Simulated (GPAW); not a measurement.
Entries from a set of simulations; values are calculated unless marked as measured. Some values are withheld and marked by numbers in brackets.

## Bands by layer and vacuum level of the (110) face of zinc-blende AlP (14-atom slab)

The cell holds 14 atoms: 7 P and 7 Al. Cell: a = 3.863 Å, b = 5.463 Å, c = 25.889 Å, α = 90.0°, β = 90.0°, γ = 90.0°. It derives from AlP. How the cell was made: stoichiometric; both faces alike; atomic planes: 7.; then relaxed. Regions: L1, 2 atoms (1 Al and 1 P); L2, 2 atoms (1 P and 1 Al); L3, 2 atoms (1 P and 1 Al); mid, 2 atoms (1 Al and 1 P); rest, 6 atoms (3 Al and 3 P). Vacuum lies along c.

* method: DFT, PBEsol, PAW datasets of GPAW, plane waves, scalar-relativistic
* program: GPAW 26.7.0
* settings of one run: cutoff 420 eV, 8×6×1 k-mesh, Fermi-Dirac occupations, smearing width 0.02 eV, gpaw pw, DOS method Gaussian, spectral half width 0.15 eV, supercell matrix ([1, 0, 0], [0, 1, 0], [0, 0, 1]), primitive lattice ([3.862924, 0.0, 0.0], [0.0, 5.463, 0.0], [0.0, 0.0, 25.888773]) Å, weights of the smooth orbitals' Fourier coefficients, renormalised
* cost: 2 runs, 17 min in all on 4 MPI ranks of Arm Neoverse V1, shared host (the runs of this entry)
* notes: The affinity uses the Kohn–Sham gap, which is too small, so the true affinity is lower and the true ionisation potential usually higher.
* ionisation potential: 5.72 eV
* electron affinity (Kohn–Sham): [1]

Q: Give the missing entries.

[1] electron affinity (Kohn–Sham) (AlP): 4.78 eV. The valence top of the (110) face of zinc-blende AlP (14-atom slab) lies 5.72 eV below the vacuum and the lowest empty level 4.78 eV.

[Hosts, paths, dates, database ids (printed as entryN), source tags and the programs' standing remarks are cut or masked in the printed files.]

[Maps of the electrostatic potential energy from the unnamed code leave out the sawtooth potential of an applied field or a dipole correction, so their vacuum need not be flat; work functions include it.]
